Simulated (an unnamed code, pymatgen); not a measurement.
# An unknown phase: cell and symmetry from its lines

A single-phase powder gives the lines below with Cu Kα (mean) X-rays, λ = 1.54184 Å. It contains Cr and Li. Its calculated density is 2.18 g/cm³.

Simulated with pymatgen: kinematic powder X-ray diffraction, neutral independent atoms without anomalous dispersion, Lorentz-polarisation factor of an unpolarised beam without monochromator; isotropic B of 1.54 Å² (Cr) and 1.88 Å² (Li). Listed are all lines between 5° and 80°.

```tsv
2θ (°)	d (Å)	I
9.025	9.7983	100.0
18.107	4.8991	20.4
27.306	3.2661	6.2
36.687	2.4496	5.7
40.731	2.2152	7.8
41.807	2.1607	11.1
44.907	2.0185	15.5
46.332	1.9597	1.6
49.733	1.8333	6.4
55.966	1.6430	4.9
56.338	1.6330	0.7
63.368	1.4678	2.1
66.837	1.3998	0.2
71.816	1.3145	2.5
74.137	1.2790	1.3
74.873	1.2682	1.3
77.067	1.2375	1.1
78.016	1.2248	0.3
```

**Task.** Index the lines, give the cell and say what the absences tell of the space group.

A cell with hexagonal axes accounts for every line: 1/d² = 4(h² + hk + k²)/(3a²) + l²/c². Least squares over the listed lines gives 4/(3a²) = 0.203781 and 1/c² = 0.010416 Å⁻².

```
2θ (°)  1/d² obs  hkl  1/d² calc
 9.025   0.01042  001    0.01042
18.107   0.04166  002    0.04166
27.306   0.09375  003    0.09374
36.687   0.16665  004    0.16665
40.731   0.20378  100    0.20378
41.807   0.21420  101    0.21420
44.907   0.24545  102    0.24544
46.332   0.26040  005    0.26040
49.733   0.29753  103    0.29752
55.966   0.37044  104    0.37044
56.338   0.37497  006    0.37497
63.368   0.46418  105    0.46418
66.837   0.51038  007    0.51038
71.816   0.57876  106    0.57875
74.137   0.61134  110    0.61134
74.873   0.62176  111    0.62176
77.067   0.65301  112    0.65301
78.016   0.66661  008    0.66662
```

Cell: a = 2.5579 Å, c = 9.7983 Å; volume 55.5 Å³.

In the true structure no condition holds for general hkl: the lattice is primitive. The space group sets no further condition on zones or rows. Absences alone leave P3, P-3, P312, P321, P3m1, P31m, P-31m, P-3m1, P6, P-6, P6/m, P622, P6mm, P-6m2, P-62m and P6/mmm; intensities must choose among them.

The cell's mass is ρV/1.6605 = 73 u, which 1 × Li3Cr (72.82 u each) matches.

Structure used (Li3Cr, P-6m2 (no. 187)):

| site | atom | x | y | z |
| --- | --- | --- | --- | --- |
| 1a | Cr | 0 | 0 | 0 |
| 2h | Li | 1/3 | 2/3 | 0.7657 |
| 1b | Li | 0 | 0 | 1/2 |

The structure is made up (other elements in a known structure type) and was relaxed with DFT (PBEsol) in that symmetry; it need not be stable.

What the underlying runs cost (Li3Cr), all on 4 threads of Intel Xeon Platinum 8259CL at 2.50GHz (Skylake/Cascade Lake), shared host:

| program | run | level | atoms | k-mesh | cutoff | wall time |
| --- | --- | --- | --- | --- | --- | --- |
| pymatgen | X-ray powder pattern | – | – | – | – | 1.5 s |
| unnamed code | cell relaxation | PBEsol, spin-polarised | 4 | 11×11×3 | 420 eV | 46 s |

[Logs are printed without paths, hosts, clocks, repeated set-up lines and the standing remarks that a program may print on its own settings, such as how far it seeks lower states.]

[A formula made up here can match a known compound.]
